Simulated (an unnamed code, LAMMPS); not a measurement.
# How settings change the result for liquid Al at 1400 K (94 atoms), part 2 of 2

One fixed geometry of liquid Al at 1400 K (94 atoms) is solved on a ladder of settings. A setting counts as converged where the r.m.s. difference of forces stays under 1 % of the r.m.s. force.

unnamed code; Kohn-Sham DFT, PBE, PAW (set soft_2), plane waves.

The cell: 94 Al. The network of bonds at the start is that of the classical potential that made the cell.

So far. Step 9 (Γ point alone): Forces differ from the reference by 112 meV/Å r.m.s., 11 % of their size, far over a tolerance of 1 %; the energy by +62 meV/atom and the pressure by +0.50 GPa. The setting is coarser than the default on purpose. Step 10 (Support functions low): Forces differ from the reference by 0.47 meV/Å r.m.s., 0.046 % of their size, well within a tolerance of 1 %; the energy by -0.58 meV/atom.

**12. What the reference run shows (continued)**

Valence density in the ac plane at fractional y = 0.607, with atoms of Al within 0.2 Å of it. It is the smooth field of the valence electrons, not physical close to the nuclei.

Ten even steps from '0' (0.03 e/Å³) to '9' (0.38 e/Å³), each cell a mean:
```
3333333322110000013565421123445443
3455544443321000013444321123454433
4576434655432100012333321224455433
3465213554432100001222222233224433
2233223443222110000011112342112432
1112334333333221000001224565334321
0001123334443332110012334666555421
1100112345631233211234311355455443
3211122345642244323467521344453223
5433333334666544334579964445552113
6654444334566644443357754456896335
5542135444434554443345433445699755
4531125554211343334554334421147544
5654344444322333223444334532246544
5665443323334332234554444565566654
2454333322223333345665555666666521
2444344433333455545666555555555411
5543344444443478754554454323444444
6543333445521258754433444334332345
5544333334431135543333344444332345
4344433333433333223444433344444456
5444444332222111123455432344334676
4433444432100000013455422233112565
3222333322100000013565421233212554
```
Columns run along a (12.2 Å), rows up along c (12.2 Å). Atoms in or near the plane, at fractional coordinates: Al at (0.70, 0.66), Al at (0.34, 0.47), Al at (0.84, 0.81), Al at (0.81, 0.46), Al at (0.97, 0.32), Al at (0.93, 0.60), Al at (0.11, 0.49), Al at (0.37, 0.20), Al at (0.86, 0.04).

Electrostatic potential energy in the ac plane at fractional y = 0.607, with atoms of Al within 0.2 Å of it. With pseudopotentials it is smooth inside the atoms' cores, unlike the true potential.

Ten even steps from '0' (-11 eV) to '9' (9 eV), each cell a mean:
```
8889888999999999997645689986323678
7777656888889999986311479998778887
7762001478788999987422589975346788
8740230268889999998767899840110588
9861000479999999999999999720440379
9987546799877789999999877751001689
9999888888520147999997311366556889
8999998876103105899973022037875456
6899988886201016888763033037740101
4788888888632368863234211368611540
5642247888655688730002677776530101
7402303775100268730003788520013456
7304402762043037875457887204303788
7520026874011058998877887302204787
2566678987534689988776788642246421
1168888899888898755666777766775013
1168887789887777411367764213675024
1578877788621135411368851000477410
6788887887204303655788862001588876
4357888987303204788888886556889986
1025888888631147898777888887667774
2236888888887889987556789973000365
7778887789999999987556899850252057
8899988889999999998767899861021168
```
Columns run along a (12.2 Å; values clipped at the 3rd and 97th percentile), rows up along c (12.2 Å). Atoms in or near the plane, at fractional coordinates: Al at (0.70, 0.66), Al at (0.34, 0.47), Al at (0.84, 0.81), Al at (0.81, 0.46), Al at (0.97, 0.32), Al at (0.93, 0.60), Al at (0.11, 0.49), Al at (0.37, 0.20), Al at (0.86, 0.04).

Löwdin charges run from -0.09 to +0.14 e, about a mean that is the spilled charge alone. Among metals such projection charges depend strongly on the orbitals used and are no measure of ionicity. Within 0.4 eV of the Fermi level the largest share is Al p (73 % of the projected weight).

**13. Local order**

These statistics describe the geometry on which the runs were made.

Density 2.31 g/cm³, 19.44 Å³ an atom.

Pair distribution function in bins of 0.2 Å:

```csv
r (Å),total
2.20,0.26
2.40,0.74
2.60,1.58
2.80,2.50
3.00,1.96
3.20,1.09
3.40,0.85
3.60,0.81
3.80,0.81
4.00,0.60
4.20,0.67
4.40,0.78
4.60,0.94
4.80,1.20
5.00,1.19
5.20,1.18
5.40,1.14
5.60,1.12
5.80,0.98
6.00,0.92
```

Bonds by pair of elements; cutoffs follow the first minimum of g(r), held within bounds set by covalent radii, and pairs that aren't listed don't count as bonded:

```csv
pair A-B,cutoff (Å),bonds,mean length (Å),spread (Å),shortest (Å),B about A,A about B
Al-Al,3.58,479,2.96,0.319,2.20,10.2,10.2
```

How many atoms have how many bonded neighbours:

```csv
element,mean,6,7,8,9,10,11,12,13
Al,10.2,1,2,9,15,29,20,13,5
```

Bond length by coordination (bonds to H left out):

```csv
element,coordination,atoms,mean bond length (Å)
Al,6,1,2.63
Al,7,2,2.97
Al,8,9,2.91
Al,9,15,2.90
Al,10,29,2.93
Al,11,20,2.99
Al,12,13,3.01
Al,13,5,3.08
```

The first peak of g(r) lies near 2.8 Å. By these cutoffs 31 % of Al atoms have 10 bonded neighbours. Bonds at Al atoms with 8 neighbours average 2.91 Å, against 3.08 Å at those with 13.

A closer look about Al32, which has 11 bonded neighbours where the commonest count for Al is 10: 12 atoms, nearest first, numbered in the order of the input, with positions taken from that point.

```csv
atom,x,y,z,distance (Å),bonds,Löwdin charge (e),Fx,Fy,Fz (eV/Å)
Al32,0.00,0.00,0.00,0.00,11,0.05,0.21,-0.50,-0.19
Al60,-0.92,2.52,-0.72,2.78,9,-0.05,0.96,-2.54,-0.04
Al34,1.20,2.07,1.44,2.79,11,0.04,-0.23,0.39,-0.68
Al26,-2.63,-0.94,0.10,2.80,8,0.08,0.16,-0.42,-0.23
Al21,-0.70,0.73,-2.66,2.85,7,0.13,0.10,-0.18,-0.29
Al64,-0.39,0.39,2.85,2.90,9,0.01,0.15,-1.29,0.63
Al30,1.80,-1.08,2.05,2.93,11,0.01,0.27,1.78,0.79
Al92,2.42,1.58,-1.13,3.10,9,0.04,-1.88,-0.05,-0.57
Al56,2.21,-1.30,-1.84,3.15,10,0.07,-0.66,-0.05,-0.32
Al91,1.31,-2.85,0.57,3.19,10,-0.04,-3.27,-0.45,-2.90
Al14,-0.39,-2.27,-2.28,3.24,12,0.07,-0.09,2.07,1.05
Al74,-1.67,2.28,1.81,3.36,11,-0.04,1.32,1.22,1.03
```

The column of bonds counts only the pairs Al-Al within 3.58 Å; other neighbours, such as metal atoms beside each other in a compound, aren't counted, and periodic images can show an atom twice.

**14. Summary of results**

```
free energy per atom        : -537.1175 eV/atom
pressure                    : 2.277 GPa
r.m.s. force component      : 1.016 eV/Å
wall time of the 8 DFT runs : 21 min
```

Tightening the reference moves its forces by 0.017 % with a cutoff of 600 eV, within the tolerance. No finished run tests a denser k-mesh on its own, so convergence there is open, and in a cell without a clear gap sampling can be the largest error. Of the other numerical variants, support functions low (0.046 %) stays within 1 % of the reference; cutoff 300 eV (1.2 %) and Γ point alone (11 %) lie over 1 %. Among the changes of functional, dispersion, potentials or spin set against this reference, functional LDA moves the forces most, by 77 meV/Å r.m.s. (7.6 %). Differences between support functions and plane waves include what basis error the plane-wave run still has.

59 levels are partly filled, by over 2 % (on the run's k-points), as in a metal. By these cutoffs 31 % of Al atoms have 10 bonded neighbours.

What to keep in mind: The force components of 1.0 eV/Å r.m.s. reflect the temperature of the frame as well as the gap between the generating potential and DFT. The pressure of 2.3 GPa is that of one thermal frame, in which the classical model's bond lengths enter as well as the volume, without the kinetic term.

Measured cost of this study's runs, whether or not they are used above (Al, 94 atoms), on shared hosts:

| program | run | level | k-mesh | cutoff | hardware | wall time |
| --- | --- | --- | --- | --- | --- | --- |
| unnamed code | SCF and DOS | PBE | 2×2×2 | 420 eV | 4 threads of Arm Neoverse V1 | 3.3 min |
| unnamed code | SCF and DOS | PBE | 2×2×2 | 600 eV | 4 threads of Arm Neoverse V1 | 4.5 min |
| unnamed code | SCF and DOS (altered settings) | PBE | 2×2×2 | 300 eV | 4 threads of Arm Neoverse V1 | 1.7 min |
| unnamed code | SCF and DOS | revPBE | 2×2×2 | 420 eV | 4 threads of Arm Neoverse V1 | 3.2 min |
| unnamed code | SCF and DOS | PBE+D3(BJ) | 2×2×2 | 420 eV | 4 threads of Arm Neoverse V1 | 3.2 min |
| unnamed code | SCF and DOS | LDA | 2×2×2 | 420 eV | 4 threads of Arm Neoverse V1 | 2.8 min |
| unnamed code | SCF and DOS (altered settings) | PBE | 1×1×1 | 420 eV | 4 threads of Arm Neoverse V1 | 16 s |
| unnamed code | SCF | PBE, low-accuracy support functions | 2×2×2 | 420 eV | 4 threads of Arm Neoverse V1 | 2.4 min |

[Logs are printed without paths, hosts, clocks, repeated set-up lines and the standing remarks that a program may print on its own settings, such as how far it seeks lower states.]

[Hosts, paths, dates, database ids (printed as entryN), source tags and the programs' standing remarks are cut or masked in the printed files.]
